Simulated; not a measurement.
# Fe(100) / 4 layers MgO / Fe(100) under bias, part 3 of 3

Aim: the current through Fe(100) / 4 layers MgO / Fe(100) against voltage, with the density solved under bias.

unnamed code; plane-wave DFT, PBE+D3(BJ), PAW files, collinear spin; relaxation of a short slab with its lowest layers held; PAW set soft_1 (the session's first sound run).

So far. Step 2 (Relaxing the junction's middle): The largest force component on a free atom ends at 0.019 eV/Å, under the tolerance of 0.03, after 16 steps. Step 3 (The bias sweep): The biased cycles converged, and the potential of a lead differs from one period to the next by at most 46 meV, within some hundredths of an eV as wanted.

### 5. The sweep with antiparallel moments

The upper electrode's moments are turned round and all else is kept, so that majority electrons of one side must enter minority states of the other.

r

This step: plane-wave DFT, PBE, PAW files, collinear spin; density and current solved under bias between two reservoirs (Landauer), middle relaxed in a short slab, bulk layers laid on; PAW set soft_1.

The input, input.yaml:

```yaml
crystal:
  lattice:
    - [2.8665, 0.0, 0.0]
    - [0.0, 2.8665, 0.0]
    - [0.0, 0.0, 66.0048463197]
  atoms:
    - { symbol: Fe, position: [0.5, 0.5, 0.1060528187], spin: 3.0 }
    - { symbol: Fe, position: [0.0, 0.0, 0.1277671333], spin: 3.0 }
    - { symbol: Fe, position: [0.5, 0.5, 0.149481448], spin: 3.0 }
    - { symbol: Fe, position: [0.0, 0.0, 0.1711957626], spin: 3.0 }
    - { symbol: Fe, position: [0.5, 0.5, 0.1929100772], spin: 3.0 }
    - { symbol: Fe, position: [0.0, 0.0, 0.2146243918], spin: 3.0 }
    - { symbol: Fe, position: [0.5, 0.5, 0.2363387065], spin: 3.0 }
    - { symbol: Fe, position: [0.0, 0.0, 0.2580530211], spin: 3.0 }
    - { symbol: Fe, position: [0.5, 0.5, 0.2797673357], spin: 3.0 }
    - { symbol: Fe, position: [0.0, 0.0, 0.3014816504], spin: 3.0 }
    - { symbol: Fe, position: [0.5, 0.5, 0.323195965], spin: 3.0 }
    - { symbol: Fe, position: [0.0, 0.0, 0.3449102796], spin: 3.0 }
    - { symbol: Fe, position: [0.5, 0.5, 0.3666245942], spin: 3.0 }
    - { symbol: Fe, position: [0.0, 0.0, 0.3883389089], spin: 3.0 }
    - { symbol: Fe, position: [0.5, 0.5, 0.410995432], spin: 3.0 }
    - { symbol: Fe, position: [0.0, 0.0, 0.4305837939], spin: 3.0 }
    - { symbol: O, position: [0.0, 0.0, 0.4626641505] }
    - { symbol: Mg, position: [0.5, 0.5, 0.4615180269] }
    - { symbol: O, position: [0.5, 0.5, 0.4948624875] }
    - { symbol: Mg, position: [0.0, 0.0, 0.495008449] }
    - { symbol: O, position: [0.0, 0.0, 0.5276870511] }
    - { symbol: Mg, position: [0.5, 0.5, 0.5274972723] }
    - { symbol: O, position: [0.5, 0.5, 0.5598837917] }
    - { symbol: Mg, position: [0.0, 0.0, 0.5609680392] }
    - { symbol: Fe, position: [0.5, 0.5, 0.5919447023], spin: -3.0 }
    - { symbol: Fe, position: [0.0, 0.0, 0.6116610911], spin: -3.0 }
    - { symbol: Fe, position: [0.5, 0.5, 0.6333754058], spin: -3.0 }
    - { symbol: Fe, position: [0.0, 0.0, 0.6550897204], spin: -3.0 }
    - { symbol: Fe, position: [0.5, 0.5, 0.676804035], spin: -3.0 }
    - { symbol: Fe, position: [0.0, 0.0, 0.6985183496], spin: -3.0 }
    - { symbol: Fe, position: [0.5, 0.5, 0.7202326643], spin: -3.0 }
    - { symbol: Fe, position: [0.0, 0.0, 0.7419469789], spin: -3.0 }
    - { symbol: Fe, position: [0.5, 0.5, 0.7636612935], spin: -3.0 }
    - { symbol: Fe, position: [0.0, 0.0, 0.7853756082], spin: -3.0 }
    - { symbol: Fe, position: [0.5, 0.5, 0.8070899228], spin: -3.0 }
    - { symbol: Fe, position: [0.0, 0.0, 0.8288042374], spin: -3.0 }
    - { symbol: Fe, position: [0.5, 0.5, 0.850518552], spin: -3.0 }
    - { symbol: Fe, position: [0.0, 0.0, 0.8722328667], spin: -3.0 }
    - { symbol: Fe, position: [0.5, 0.5, 0.8939471813], spin: -3.0 }
magnetization:
  spin_polarized: true
kpoints:
  mp_grid: { grid: [7, 7, 1] }
hamiltonian:
  xc: pbe
  pseudopotentials: { kind: paw, paw: { folder: soft_1 } }
scf:
  occupations: { method: fermi_dirac, width: 0.1 }
  max_iter: 80
output:
  current_voltage:
    leads: [[5, 7], [32, 34]]
    bias: [0.25, 0.5, 1.0]
    kmesh: [18, 18]
    de: 0.036
    electrode_ends: [15, 24]
  write_potential: true
  write_density: true
  volumetric_format: npy
```

The run is started by

```
> dft run input.yaml --threads 4 --pin off --max-ram 15360MiB --backend cpu --events-out ev --progress --plain --runs-dir out
```

Numbers of over 12 decimals in the logs are rounded to 6 here.

The program printed:

```text
Engine: dft, aarch64-unknown-linux-gnu
Pseudopotentials: kind: paw
Pseudopotential: Fe, paw, valence charge 16, recommended cutoff 420 eV (normal), soft_1/Fe.paw
Pseudopotential: O, paw, valence charge 6, recommended cutoff 420 eV (normal), soft_1/O.paw
Pseudopotential: Mg, paw, valence charge 10, recommended cutoff 420 eV (normal), soft_1/Mg.paw
Functional definition: PBE
  parameter kappa = 0.804
  parameter beta = 0.066725
  exchange = pbe_x(kappa = kappa, mu = beta*pi^2/3)
  correlation = pbe_c(beta = beta)
Crystal: 39 atoms, lattice volume = 542.350 Å³
Basis set: ecut = 420 eV, 10601 PW (Γ)
Bands: 392, of which v1, the nominal top of the filled ones, is band 280 counted from 1 (279 counted from 0)
Symmetry: 8 space group operations
Space group: P4mm (ITA 99), of the structure as read, at distance tolerance 8.2e-5 Å
Magnetic group: BNS 99.163 (UNI 823), of the structure as read, at distance tolerance 8.2e-5 Å
k-points: 10 of 49
Non-local potential: Fe, projectors of the file, l = 0: 3, l = 1: 2, l = 2: 3, l = 3: 1
Non-local potential: O, projectors of the file, l = 0: 2, l = 1: 2, l = 2: 1
Non-local potential: Mg, projectors of the file, l = 0: 3, l = 1: 2, l = 2: 1
PAW form: soft (Blöchl's): semilocal exchange-correlation on the pseudo side does not see the compensation charge
PAW one-centre angular grid: Fe, 590 points (default); XC on 64 Gauss nodes
PAW one-centre angular grid: O, 110 points (default); XC on 64 Gauss nodes
PAW one-centre angular grid: Mg, 110 points (default); XC on 64 Gauss nodes
Initial density: superposition of atomic densities (neutral atoms: chi_scale 0, normalization atom)
Starting moments: Σ|m| = 93 μB on 31 of 39 sites
Initial wavefunctions: pseudopotential atomic-orbital guess
Functional: x = pbe(κ = 0.804, μ = 0.219515), c = pbe(β = 0.066725)
SCF iter   1: F=—  HF=-148871.685023 eV  |F-HF|=—  |Δ(HF+E_count)|=         —  Δρ=7.24e-2 (↑7.24e-2 ↓7.15e-2)  dr2=1.26e2  dr2_m=1.18e1  M=2.307 μB ∫|m|=73.780 μB  β_m=0.30  ethr=3.10e-3  ⟨swp⟩=6.4  Hψ=32001  notcnv=0  defer=777
Mixer restart at iter 1: flushing history
preconditioner: auto → LDOS  [metal: Δε(μ)=0.012 eV  Ē_g=8.692 eV  σ=0.100 eV  W_gap=0.03  n_scr=196 (ndim 8)  ℏωp=26.7 eV  f_vac=0.173  D(μ)=28.84/eV (n_scr^D=264)]
spin=Collinear: LDOS preconditioning applied to the charge; magnetization (m = ρ↑ − ρ↓) channel mixes plain (no charge-response kernel on spin).
SCF iter   2: F=—  HF=-148850.322161 eV  |F-HF|=—  |Δ(HF+E_count)|=    2.14e1  Δρ=2.32e-2 (↑2.31e-2 ↓2.32e-2)  dr2=1.39e1  dr2_m=1.67e0  M=2.428 μB ∫|m|=78.386 μB  β_m=0.33  ethr=3.10e-3  ⟨swp⟩=3.1  Hψ=13845  notcnv=0  defer=1109
SCF iter   3: F=—  HF=-148858.636796 eV  |F-HF|=—  |Δ(HF+E_count)|=    8.31e0  Δρ=1.55e-2 (↑1.55e-2 ↓1.55e-2)  dr2=1.61e0  dr2_m=9.60e-1  M=2.357 μB ∫|m|=76.914 μB  β_m=0.39  ethr=2.49e-3  ⟨swp⟩=2.8  Hψ=12096  notcnv=0  defer=1106
[...]
SCF iter   6: F=—  HF=-148866.629107 eV  |F-HF|=—  |Δ(HF+E_count)|=   2.65e-1  Δρ=1.51e-3 (↑1.43e-3 ↓1.51e-3)  dr2=1.66e-1  dr2_m=3.66e-3  M=2.365 μB ∫|m|=76.826 μB  β_m=0.60  ethr=9.87e-5  ⟨swp⟩=2.1  Hψ=12732  notcnv=0  defer=1113
SCF iter   7: F=—  HF=-148866.656828 eV  |F-HF|=—  |Δ(HF+E_count)|=   2.77e-2  Δρ=1.16e-3 (↑1.16e-3 ↓1.13e-3)  dr2=1.79e-2  dr2_m=1.81e-3  M=2.365 μB ∫|m|=76.805 μB  β_m=0.56  ethr=2.97e-5  ⟨swp⟩=1.8  Hψ=8969  notcnv=0  defer=1111
SCF iter   8: F=—  HF=-148866.656802 eV  |F-HF|=—  |Δ(HF+E_count)|=   2.56e-5  Δρ=4.47e-4 (↑4.33e-4 ↓4.47e-4)  dr2=2.72e-3  dr2_m=5.14e-4  M=2.355 μB ∫|m|=76.744 μB  β_m=0.55  ethr=3.20e-6  ⟨swp⟩=2.9  Hψ=12479  notcnv=0  defer=1113
SCF iter   9: F=—  HF=-148866.656677 eV  |F-HF|=—  |Δ(HF+E_count)|=   1.25e-4  Δρ=1.81e-4 (↑1.81e-4 ↓1.71e-4)  dr2=7.09e-4  dr2_m=7.99e-5  M=2.359 μB ∫|m|=76.745 μB  β_m=0.60  ethr=4.87e-7  ⟨swp⟩=2.5  Hψ=10921  notcnv=0  defer=1113
SCF iter  10: F=—  HF=-148866.656913 eV  |F-HF|=—  |Δ(HF+E_count)|=   2.36e-4  Δρ=9.33e-5 (↑9.33e-5 ↓8.97e-5)  dr2=1.22e-4  dr2_m=2.39e-5  M=2.355 μB ∫|m|=76.739 μB  β_m=0.56  ethr=1.27e-7  ⟨swp⟩=2.0  Hψ=10583  notcnv=0  defer=1113
SCF iter  11: F=—  HF=-148866.656934 eV  |F-HF|=—  |Δ(HF+E_count)|=   2.15e-5  Δρ=6.64e-5 (↑6.64e-5 ↓5.75e-5)  dr2=4.45e-5  dr2_m=8.46e-6  M=2.357 μB ∫|m|=76.743 μB  β_m=0.48  ethr=2.18e-8  ⟨swp⟩=2.5  Hψ=11507  notcnv=0  defer=1113
SCF iter  12: F=—  HF=-148866.656927 eV  |F-HF|=—  |Δ(HF+E_count)|=   6.89e-6  Δρ=1.58e-5 (↑1.58e-5 ↓1.33e-5)  dr2=2.69e-6  dr2_m=6.20e-7  M=2.356 μB ∫|m|=76.740 μB  β_m=0.52  ethr=7.95e-9  ⟨swp⟩=2.4  Hψ=10784  notcnv=0  defer=1113
SCF iter  13: F=—  HF=-148866.656928 eV  |F-HF|=—  |Δ(HF+E_count)|=   2.03e-7  Δρ=7.87e-6 (↑5.65e-6 ↓7.87e-6)  dr2=1.08e-6  dr2_m=1.33e-7  M=2.356 μB ∫|m|=76.740 μB  β_m=0.56  ethr=4.80e-10  ⟨swp⟩=2.8  Hψ=12265  notcnv=0  defer=1113
SCF iter  14: F=—  HF=-148866.656928 eV  |F-HF|=—  |Δ(HF+E_count)|=   1.80e-7  Δρ=3.94e-6 (↑3.46e-6 ↓3.94e-6)  dr2=4.03e-7  dr2_m=2.94e-8  M=2.356 μB ∫|m|=76.740 μB  β_m=0.53  ethr=1.93e-10  ⟨swp⟩=2.1  Hψ=11247  notcnv=0  defer=1113
SCF iter  15: F=—  HF=-148866.656928 eV  |F-HF|=—  |Δ(HF+E_count)|=   2.91e-8  Δρ=2.41e-6 (↑1.59e-6 ↓2.41e-6)  dr2=8.85e-8  dr2_m=1.01e-8  M=2.356 μB ∫|m|=76.740 μB  β_m=0.49  ethr=7.19e-11  ⟨swp⟩=2.4  Hψ=12454  notcnv=0  defer=1113
SCF iter  16: F=-148866.656928 eV  HF=-148866.656928 eV  |F-HF|=2.12e-8  |Δ(HF+E_count)|=   1.19e-8  Δρ=8.48e-7 (↑8.48e-7 ↓8.02e-7)  dr2=2.49e-8  dr2_m=1.47e-9  M=2.356 μB ∫|m|=76.740 μB  ethr=1.58e-11  ⟨swp⟩=13.8  Hψ=47196  notcnv=0
SCF 1 converged in 16 iterations: F = -148866.656928 eV  dr2 = 2.49e-8
[...]
bias +0 V, iteration  1: dr2 2.78e-1 eV, mean Fermi level 12.7621 eV
bias +0 V, iteration  2: dr2 1.54e-1 eV, mean Fermi level 12.7642 eV
bias +0 V, iteration  3: dr2 2.76e-3 eV, mean Fermi level 12.7612 eV
bias +0 V, iteration  4: dr2 6.63e-4 eV, mean Fermi level 12.7650 eV
bias +0 V, iteration  5: dr2 2.32e-3 eV, mean Fermi level 12.7634 eV
bias +0 V, iteration  6: dr2 9.58e-4 eV, mean Fermi level 12.7644 eV
bias +0 V, iteration  7: dr2 9.10e-4 eV, mean Fermi level 12.7642 eV
bias +0 V, iteration  8: dr2 2.26e-4 eV, mean Fermi level 12.7645 eV
[...]
bias +0.25 V, iteration 10: dr2 5.48e-3 eV, mean Fermi level 12.7615 eV
bias +0.25 V, iteration 11: dr2 1.08e-3 eV, mean Fermi level 12.7617 eV
bias +0.25 V, iteration 12: dr2 1.85e-3 eV, mean Fermi level 12.7624 eV
bias +0.25 V, iteration 13: dr2 2.00e-3 eV, mean Fermi level 12.7615 eV
```

Wall time 39 min (4 threads of Arm Neoverse V1, shared host); peak memory 7.1 GiB.

The run was cut off at the time limit after its SCF loop had closed; no result of it is taken.

### 6. What came out

```yaml
conductance_at_0_v: 1.5e12 S/m²
current_density_at_0p25_v: 3.04e11 A/m²
current_density_at_0p5_v: 5.77e11 A/m²
current_density_at_1_v: 9.53e11 A/m²
voltage_drop_at_1_v: 0.999 V
```

The junction passes 9.5e11 A/m² at 1 V and has a conductance of 1.5e12 S/m² at 0 V. With 0.0016 G0 per surface cell the junction is in the tunnelling regime. 99.9 % of the bias falls between the cuts in the two leads at 1 V, the rest at the reservoirs. I/V changes by a factor of 0.78 from 0.25 to 1 V: the curve is sublinear. The conductance at 0 V is 1.3 times I/V at 0.25 V: the 0 V transmission averaged over ±0.125 eV is 0.0015; the step from there to 0.0013 is the change of the transmission under bias. On every other k-point the current differs by up to 1.9 % (at 0.5 V), a sign, though no proof, that the mesh serves. A semilocal functional makes the barrier's gap too small, which is expected to leave the current too high. One magnetic start was tried, and the two spins conduct in parallel without mixing. The MgO is strained by -3.8 % in plane.

[Logs are printed without paths, hosts, clocks, repeated set-up lines and the standing remarks that a program may print on its own settings, such as how far it seeks lower states.]

[Hosts, paths, dates, database ids (printed as entryN), source tags and the programs' standing remarks are cut or masked in the printed files.]
